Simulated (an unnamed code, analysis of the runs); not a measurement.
# From contact to tunnelling in a linear Nb chain, part 4 of 4

Aim: how does the conductance of a linear Nb chain fall as one bond is opened?

unnamed code; DFT PBE, plane waves, PAW; relaxation of a chain's period (the session's first sound run).

So far, conductance of the junction (G₀): step 4 (transmission, stretch of the bond -0.2 Å, k-mesh 1×1×5) 5.73; step 5 (stretch of the bond 0.3 Å) 5.40; step 7 (stretch of the bond 0.7 Å) 3.57; step 8 (stretch of the bond 1.2 Å) 1.84; step 9 (stretch of the bond 1.8 Å) 1.13.

## (11) Transmission, stretch of the bond 2.5 Å, k-mesh 1×1×4

This step: DFT PBE, plane waves, PAW; transmission of a junction in a chain (unnamed code).

The bond is now opened by 2.5 Å, the other bonds kept.

The cell differs from the one that the last finished run ended in (c 29.398 → 30.098 Å).

input.yaml

```yaml
crystal:
  lattice:
    - [7.5, 0.0, 0.0]
    - [0.0, 7.5, 0.0]
    - [0.0, 0.0, 30.0975327274]
  atoms:
    - { symbol: Nb, position: [0.5, 0.5, 0.0] }
    - { symbol: Nb, position: [0.5, 0.5, 0.076411393] }
    - { symbol: Nb, position: [0.5, 0.5, 0.152822785] }
    - { symbol: Nb, position: [0.5, 0.5, 0.229234178] }
    - { symbol: Nb, position: [0.5, 0.5, 0.305645571] }
    - { symbol: Nb, position: [0.5, 0.5, 0.382056964] }
    - { symbol: Nb, position: [0.5, 0.5, 0.541531644] }
    - { symbol: Nb, position: [0.5, 0.5, 0.617943036] }
    - { symbol: Nb, position: [0.5, 0.5, 0.694354429] }
    - { symbol: Nb, position: [0.5, 0.5, 0.770765822] }
    - { symbol: Nb, position: [0.5, 0.5, 0.847177215] }
    - { symbol: Nb, position: [0.5, 0.5, 0.923588607] }
kpoints:
  mp_grid: { grid: [1, 1, 4] }
scf:
  occupations: { method: fermi_dirac, width: 0.05 }
hamiltonian:
  xc: pbe
output:
  transmission:
    e_range: [-2, 2]
    de: 0.035
    kmesh: [1, 1]
    reduced_basis: true
    leads: [[11, 0]]
  dos: { projected: true, e_range: [-4, 3] }
  write_potential: true
  write_density: true
  volumetric_format: npy
```

On the command line:

```sh
$ dft run input.yaml --threads 4 --pin off --max-ram 8192MiB --backend cpu --events-out ev --progress --plain --runs-dir out
```

Numbers of over 12 decimals in the logs are rounded to 6 here.

The log of the run:

```text
[...]
Crystal: 12 atoms, lattice volume = 1692.986 Å³
Basis set: ecut = 420 eV, 33101 PW (Γ)
Bands: 94, of which v1, the nominal top of the filled ones, is band 78 counted from 1 (77 counted from 0)
Symmetry: 16 space group operations
[...]
k-points: 3 of 4
[...]
basis      : 497 plane waves across, 38 finite elements along
  points     : 1, standing for a mesh of 1 x 1
[...]
filled         : 62.7 meV over the level at which it is neutral
    channels       : 6.000000e0 a spin
[...]
junction   : crystal 0 to crystal 0, -0.45 to 27.35 Å
    transmission   : 6.881295e-1 a spin
[...]
conductance    : 9.4744e13 S/m² at 300 K (9.4748e13 on every other energy)
[...]
resistance     : 9.3448e-3 Ω µm² beyond half of each lead's own
[key lines of the parts left out:]
SCF converged after 13 iterations
Free energy (F): -54573.645568 eV
Fermi energy:    -1.200001 eV
```

Wall time 46 s (4 threads of Arm Neoverse V2, shared host); peak memory 2.5 GiB; 2.8 min of CPU time.

Table of transmission, one spin by energy, zero at the Fermi level:

| energy (eV) | transmission, one spin |
| --- | --- |
| -2.00 | 0.0190 |
| -1.90 | 0.0228 |
| -1.79 | 0.0276 |
| -1.69 | 0.0337 |
| -1.58 | 0.0422 |
| -1.48 | 0.0749 |
| -1.37 | 0.146 |
| -1.23 | 0.193 |
| -1.12 | 0.245 |
| -1.02 | 0.322 |
| -0.92 | 0.398 |
| -0.81 | 0.446 |
| -0.70 | 0.469 |
| -0.60 | 0.489 |
| -0.49 | 0.515 |
| -0.39 | 0.551 |
| -0.28 | 0.593 |
| -0.18 | 0.634 |
| -0.07 | 0.670 |
| -0.01 | 0.688 |
| 0.07 | 0.700 |
| 0.17 | 0.712 |
| 0.28 | 0.725 |
| 0.38 | 0.740 |
| 0.48 | 0.758 |
| 0.59 | 0.778 |
| 0.69 | 0.799 |
| 0.80 | 0.820 |
| 0.91 | 0.840 |
| 1.01 | 0.859 |
| 1.11 | 0.875 |
| 1.22 | 0.889 |
| 1.36 | 0.906 |
| 1.47 | 0.916 |
| 1.57 | 0.925 |
| 1.68 | 0.931 |
| 1.78 | 0.934 |
| 1.89 | 0.933 |
| 1.99 | 0.955 |

The conductance is 0.688 G₀, with 6 channels a spin open in the lead. The conductance is 0.61 times that of the last run that gave one. The lead's Hamiltonian steps by 18.6 meV, which the program lets pass, though it counts in the error estimate.

## (12) The open system, stretch of the bond 3.3 Å, k-mesh 1×1×4

The bond is now opened by 3.3 Å, the other bonds kept.

The cell differs from the one that the last finished run ended in (c 30.098 → 30.898 Å).

input.yaml, the sections that differ from step 11:

```yaml
crystal:
  lattice:
    - [7.5, 0.0, 0.0]
    - [0.0, 7.5, 0.0]
    - [0.0, 0.0, 30.8975327274]
  atoms:
    - { symbol: Nb, position: [0.5, 0.5, 0.0] }
    - { symbol: Nb, position: [0.5, 0.5, 0.074432946] }
    - { symbol: Nb, position: [0.5, 0.5, 0.148865893] }
    - { symbol: Nb, position: [0.5, 0.5, 0.223298839] }
    - { symbol: Nb, position: [0.5, 0.5, 0.297731785] }
    - { symbol: Nb, position: [0.5, 0.5, 0.372164731] }
    - { symbol: Nb, position: [0.5, 0.5, 0.553402322] }
    - { symbol: Nb, position: [0.5, 0.5, 0.627835269] }
    - { symbol: Nb, position: [0.5, 0.5, 0.702268215] }
    - { symbol: Nb, position: [0.5, 0.5, 0.776701161] }
    - { symbol: Nb, position: [0.5, 0.5, 0.851134107] }
    - { symbol: Nb, position: [0.5, 0.5, 0.925567054] }
# kpoints, scf, hamiltonian, output: as in step 11
```

The log of the run:

```text
[...]
Crystal: 12 atoms, lattice volume = 1737.986 Å³
Basis set: ecut = 420 eV, 33999 PW (Γ)
Bands: 94, of which v1, the nominal top of the filled ones, is band 78 counted from 1 (77 counted from 0)
Symmetry: 16 space group operations
[...]
k-points: 3 of 4
[...]
basis      : 497 plane waves across, 39 finite elements along
  points     : 1, standing for a mesh of 1 x 1
[...]
filled         : 58.8 meV over the level at which it is neutral
    channels       : 6.000000e0 a spin
[...]
junction   : crystal 0 to crystal 0, -0.45 to 28.15 Å
    transmission   : 2.615828e-1 a spin
[...]
conductance    : 3.6093e13 S/m² at 300 K (3.6104e13 on every other energy)
[...]
resistance     : 2.6496e-2 Ω µm² beyond half of each lead's own
[key lines of the parts left out:]
SCF converged after 12 iterations
Free energy (F): -54573.473408 eV
Fermi energy:    -1.257289 eV
```

It took 46 s on 4 threads; peak memory 2.6 GiB.

Table of transmission, one spin by energy, zero at the Fermi level:

| energy (eV) | transmission, one spin |
| --- | --- |
| -2.000 | 0.00271 |
| -1.895 | 0.00330 |
| -1.790 | 0.00404 |
| -1.685 | 0.00499 |
| -1.615 | 0.00580 |
| -1.510 | 0.00910 |
| -1.405 | 0.0218 |
| -1.300 | 0.0331 |
| -1.195 | 0.0418 |
| -1.090 | 0.0576 |
| -0.985 | 0.0812 |
| -0.915 | 0.0980 |
| -0.810 | 0.118 |
| -0.705 | 0.130 |
| -0.600 | 0.142 |
| -0.495 | 0.156 |
| -0.390 | 0.176 |
| -0.285 | 0.199 |
| -0.215 | 0.216 |
| -0.110 | 0.241 |
| -0.005 | 0.262 |
| 0.100 | 0.278 |
| 0.205 | 0.293 |
| 0.310 | 0.309 |
| 0.415 | 0.327 |
| 0.485 | 0.341 |
| 0.590 | 0.364 |
| 0.695 | 0.390 |
| 0.800 | 0.416 |
| 0.905 | 0.443 |
| 1.010 | 0.469 |
| 1.115 | 0.493 |
| 1.185 | 0.509 |
| 1.290 | 0.530 |
| 1.395 | 0.550 |
| 1.500 | 0.568 |
| 1.605 | 0.585 |
| 1.710 | 0.602 |
| 1.815 | 0.616 |
| 1.885 | 0.625 |

The conductance is 0.262 G₀, with 6 channels a spin open in the lead. The conductance is 0.38 times that of the last run that gave one. The lead's Hamiltonian steps by 17.4 meV, which the program lets pass, though it counts in the error estimate.

## (13) Transmission, stretch of the bond 4.2 Å, k-mesh 1×1×4

The bond is now opened by 4.2 Å, the other bonds kept.

The cell differs from the one that the last finished run ended in (c 30.898 → 31.798 Å).

input.yaml, the sections that differ from step 12:

```yaml
crystal:
  lattice:
    - [7.5, 0.0, 0.0]
    - [0.0, 7.5, 0.0]
    - [0.0, 0.0, 31.7975327274]
  atoms:
    - { symbol: Nb, position: [0.5, 0.5, 0.0] }
    - { symbol: Nb, position: [0.5, 0.5, 0.07232619] }
    - { symbol: Nb, position: [0.5, 0.5, 0.14465238] }
    - { symbol: Nb, position: [0.5, 0.5, 0.21697857] }
    - { symbol: Nb, position: [0.5, 0.5, 0.28930476] }
    - { symbol: Nb, position: [0.5, 0.5, 0.36163095] }
    - { symbol: Nb, position: [0.5, 0.5, 0.56604286] }
    - { symbol: Nb, position: [0.5, 0.5, 0.63836905] }
    - { symbol: Nb, position: [0.5, 0.5, 0.71069524] }
    - { symbol: Nb, position: [0.5, 0.5, 0.78302143] }
    - { symbol: Nb, position: [0.5, 0.5, 0.85534762] }
    - { symbol: Nb, position: [0.5, 0.5, 0.92767381] }
# kpoints, scf, hamiltonian, output: as in step 12
```

The log of the run:

```text
[...]
Crystal: 12 atoms, lattice volume = 1788.611 Å³
Basis set: ecut = 420 eV, 34971 PW (Γ)
Bands: 94, of which v1, the nominal top of the filled ones, is band 78 counted from 1 (77 counted from 0)
Symmetry: 16 space group operations
[...]
k-points: 3 of 4
[...]
basis      : 497 plane waves across, 40 finite elements along
  points     : 1, standing for a mesh of 1 x 1
[...]
filled         : 55.9 meV over the level at which it is neutral
    channels       : 6.000000e0 a spin
[...]
junction   : crystal 0 to crystal 0, -0.45 to 29.05 Å
    transmission   : 5.963698e-2 a spin
[...]
conductance    : 8.2460e12 S/m² at 300 K (8.2504e12 on every other energy)
[...]
resistance     : 1.2006e-1 Ω µm² beyond half of each lead's own
[key lines of the parts left out:]
SCF converged after 12 iterations
Free energy (F): -54573.411725 eV
Fermi energy:    -1.317122 eV
```

Elapsed: 48 s, on 4 threads; peak memory 2.6 GiB.

The conductance is 0.0599 G₀, with 6 channels a spin open in the lead. The conductance is 0.23 times that of the last run that gave one. The lead's Hamiltonian steps by 16.8 meV, which the program lets pass, though it counts in the error estimate. The largest term of the program's error estimate is 6 %.

## (14) Side by side

Times are for 4 threads of Arm Neoverse V2, shared host. The series side by side:

| no. | stretch of the bond (Å) | conductance at 300 K (G₀) | time | memory (GiB) |
| --- | --- | --- | --- | --- |
| 1 | -0.2 | 5.730 | 41 s | 2.3 |
| 2 | 0.3 | 5.401 | 42 s | 2.3 |
| 3 | 0.7 | 3.566 | 43 s | 2.4 |
| 4 | 1.2 | 1.838 | 45 s | 2.4 |
| 5 | 1.8 | 1.128 | 46 s | 2.5 |
| 6 | 2.5 | 0.6878 | 46 s | 2.5 |
| 7 | 3.3 | 0.2620 | 46 s | 2.6 |
| 8 | 4.2 | 0.05986 | 48 s | 2.6 |

The runs together. The transmission by energy, zero at the Fermi level:

| energy (eV) | -0.2 | 0.3 | 1.2 | 1.8 | 3.3 | 4.2 |
| --- | --- | --- | --- | --- | --- | --- |
| -2.0000 | 2.70 | 2.22 | 0.494 | 0.111 | 0.00271 | 2.9e-4 |
| -1.7550 | 2.75 | 2.42 | 0.684 | 0.169 | 0.00433 | 4.8e-4 |
| -1.5100 | 1.85 | 2.50 | 1.01 | 0.329 | 0.00910 | 0.00110 |
| -1.2650 | 3.59 | 3.12 | 1.16 | 0.648 | 0.0356 | 0.00523 |
| -0.9850 | 3.70 | 3.32 | 1.22 | 0.878 | 0.0812 | 0.0132 |
| -0.7400 | 3.75 | 3.43 | 1.29 | 0.943 | 0.127 | 0.0225 |
| -0.4950 | 3.78 | 3.51 | 1.37 | 0.970 | 0.156 | 0.0298 |
| -0.2500 | 5.57 | 5.08 | 1.57 | 1.05 | 0.208 | 0.0434 |
| -0.0050 | 5.73 | 5.41 | 1.86 | 1.13 | 0.262 | 0.0596 |
| 0.2400 | 5.66 | 5.25 | 1.63 | 1.10 | 0.298 | 0.0735 |
| 0.4850 | 5.61 | 5.11 | 1.53 | 1.09 | 0.341 | 0.0915 |
| 0.7650 | 5.52 | 4.91 | 1.44 | 1.09 | 0.407 | 0.123 |
| 1.0100 | 5.40 | 4.72 | 1.45 | 1.10 | 0.469 | 0.158 |
| 1.2550 | 5.27 | 4.61 | 1.51 | 1.13 | 0.523 | 0.196 |
| 1.5000 | 5.16 | 4.56 | 1.59 | 1.16 | 0.568 | 0.236 |
| 1.7450 | 5.02 | 4.50 | 1.60 | 1.15 | 0.607 | 0.279 |

## (15) Fit

This step: exponential fit of the tunnelling conductance (analysis of the runs above).

A straight line through the logarithm tests for exponential decay.

Table of conductance of the junction by stretch of one bond:

| stretch of one bond (Å) | conductance of the junction (G₀) |
| --- | --- |
| 1.800 | 1.13 |
| 2.500 | 0.688 |
| 3.300 | 0.262 |
| 4.200 | 0.0599 |

Least-squares line through the logarithm of the conductance of the junction (ln values against stretch of one bond). The fit:

| slope | intercept | r.m.s. residual | points |
| --- | --- | --- | --- |
| -1.233 | 2.536 | 0.1841 | 4 |

By hand, from the two widest gaps: β = ln(0.262 / 0.0599) / 0.9 Å = 1.64 per Å. With G ∝ exp(−2κd), κ = 0.820 Å⁻¹, and a flat barrier of ħ²κ²/2m = 3.81 eV·Å² × κ² = 2.56 eV would give it.

## (16) The same system on other settings

This step: DFT PBE, plane waves, PAW; transmission of a junction in a chain; changed: output.transmission.e_range = [0, 2], output.transmission.de = 0.1 (unnamed code).

The atoms of the transmission run (1.2 Å) are kept and the input is varied, to see whether the result depends on it.

input.yaml

```yaml
crystal:
  lattice:
    - [7.5, 0.0, 0.0]
    - [0.0, 7.5, 0.0]
    - [0.0, 0.0, 28.7975327274]
  atoms:
    - { symbol: Nb, position: [0.5, 0.5, 0.0] }
    - { symbol: Nb, position: [0.5, 0.5, 0.079860814] }
    - { symbol: Nb, position: [0.5, 0.5, 0.159721627] }
    - { symbol: Nb, position: [0.5, 0.5, 0.239582441] }
    - { symbol: Nb, position: [0.5, 0.5, 0.319443254] }
    - { symbol: Nb, position: [0.5, 0.5, 0.399304068] }
    - { symbol: Nb, position: [0.5, 0.5, 0.520835118] }
    - { symbol: Nb, position: [0.5, 0.5, 0.600695932] }
    - { symbol: Nb, position: [0.5, 0.5, 0.680556746] }
    - { symbol: Nb, position: [0.5, 0.5, 0.760417559] }
    - { symbol: Nb, position: [0.5, 0.5, 0.840278373] }
    - { symbol: Nb, position: [0.5, 0.5, 0.920139186] }
kpoints:
  mp_grid: { grid: [1, 1, 5] }
scf:
  occupations: { method: fermi_dirac, width: 0.05 }
hamiltonian:
  xc: pbe
output:
  transmission:
    e_range: [0, 2]
    de: 0.1
    kmesh: [1, 1]
    reduced_basis: true
    leads: [[11, 0]]
  dos: { projected: true, e_range: [-4, 3] }
  write_potential: true
  write_density: true
  volumetric_format: npy
```

The log of the run:

```text
[...]
Crystal: 12 atoms, lattice volume = 1619.861 Å³
Basis set: ecut = 420 eV, 31649 PW (Γ)
Bands: 94, of which v1, the nominal top of the filled ones, is band 78 counted from 1 (77 counted from 0)
Symmetry: 16 space group operations
[...]
k-points: 3 of 5
[...]
SCF iter   1: F=—  HF=-54575.171981 eV  |F-HF|=—  |Δ(HF+E_count)|=         —  Δρ=1.48e-2  dr2=5.30e1  ethr=1.77e-3  ⟨swp⟩=7.7  Hψ=1136  notcnv=0
[...]
SCF iter  12: F=-54574.394400 eV  HF=-54574.394400 eV  |F-HF|=4.77e-9  |Δ(HF+E_count)|=   3.17e-9  Δρ=5.10e-7  dr2=1.07e-8  ethr=6.41e-11  ⟨swp⟩=2.3  Hψ=489  notcnv=0
SCF 1 converged in 12 iterations: F = -54574.394400 eV  dr2 = 1.07e-8
[...]
transmission: 36 of 216 steps passed
transmission: 72 of 216 steps passed
[...]
transmission: 216 of 216 steps passed
[...]
SCF converged after 12 iterations
Free energy (F): -54574.394400 eV
[...]
Internal energy: -54574.132634 eV  (E = F + TS)
E sigma→0 (E₀):  -54574.263517 eV
Entropy (-TS):   -0.261766 eV (-21.814 meV/atom)
Fermi energy:    -1.088314 eV
[...]
--- Band table (eV) ---
  k-point 0: bands = [... 74 lower, -1.3277, -1.2802, -1.1714, -1.1200, -1.0774, -1.0199, -1.0199, -0.9798, ... 12 higher]
  k-point 1: bands = [... 74 lower, -1.3173, -1.2711, -1.1513, -1.1390, -1.0947, -0.9586, -0.9567, -0.9567, ... 12 higher]
  k-point 2: bands = [... 74 lower, -1.2990, -1.2550, -1.1673, -1.1203, -0.9266, -0.8894, -0.8680, -0.8578, ... 12 higher]
--- Transmission ---
  basis      : 497 plane waves across, 36 finite elements along
  points     : 1, standing for a mesh of 1 x 1
[...]
channels       : 6.000000e0 a spin
    conductance    : none, the energies end too early or step too widely for 300 K: set another output.transmission.e_range or a lower de, or, where they end at an eighth of basis.ecutwfc, a higher one
  junction   : crystal 0 to crystal 0, -0.45 to 26.05 Å
    transmission   : 1.858726e0 a spin
[...]
```

It took 32 s on 4 threads; peak memory 2.4 GiB; 1.8 min of CPU time.

Numbers from this step:

```
energy at zero smearing                                      : -54574.2635 eV
transmission at the energy nearest the Fermi level, one spin : 1.859
step of the lead's Hamiltonian                               : 18.1 meV
```

The transmission, one spin by energy, zero at the Fermi level:

| energy (eV) | transmission, one spin |
| --- | --- |
| 0.000 | 1.86 |
| 0.100 | 1.77 |
| 0.200 | 1.66 |
| 0.300 | 1.60 |
| 0.400 | 1.56 |
| 0.500 | 1.52 |
| 0.600 | 1.48 |
| 0.700 | 1.45 |
| 0.800 | 1.44 |
| 0.900 | 1.44 |
| 1.000 | 1.45 |
| 1.100 | 1.47 |
| 1.200 | 1.50 |
| 1.300 | 1.53 |
| 1.400 | 1.56 |
| 1.500 | 1.59 |
| 1.600 | 1.61 |
| 1.700 | 1.61 |
| 1.800 | 1.58 |
| 1.900 | 1.54 |
| 2.000 | 1.90 |

It took 32 s against 45 s for the run it varies; the program gives no conductance for this window, step and temperature, so that result is lost.

The transmission at the energy nearest the Fermi level, one spin, channels at the energy nearest the Fermi level, one spin and step of the lead's Hamiltonian stay within 0.2 % plus 0.001 of the run it varies.

## (17) Summary of results

```json
{
 "conductance, bond stretched by -0.2 Å": "5.73 G₀",
 "conductance, bond stretched by 0.3 Å": "5.40 G₀",
 "conductance, bond stretched by 0.7 Å": "3.57 G₀",
 "conductance, bond stretched by 1.2 Å": "1.84 G₀",
 "conductance, bond stretched by 1.8 Å": "1.13 G₀",
 "conductance, bond stretched by 2.5 Å": "0.688 G₀",
 "conductance, bond stretched by 3.3 Å": "0.262 G₀",
 "conductance, bond stretched by 4.2 Å": "0.0599 G₀",
 "mean slope of −ln G over the 4 widest gaps": "1.23 per Å, one decade in 1.87 Å"
}
```

The conductance falls from 5.73 G₀ to 0.0599 G₀ as the bond goes from -0.2 to 4.2 Å of stretch. The fit over the 4 widest gaps begins near contact or bends, so its slope of 1.23 per Å is a mean and no vacuum decay constant. The other bonds were kept at the relaxed length, so the jump to contact of a real chain is absent. Transport is coherent and elastic here: the atoms are frozen, so scattering by vibrations plays no part. A junction with open d shells ran without spin, and none was tried there; atoms at the junction may want a moment. The lead's cell of one atom keeps the chain straight and evenly spaced; a zigzag or dimerised form may lie lower.

[Logs are printed without paths, hosts, clocks, repeated set-up lines and the standing remarks that a program may print on its own settings, such as how far it seeks lower states.]

[Hosts, paths, dates, database ids (printed as entryN), source tags and the programs' standing remarks are cut or masked in the printed files.]
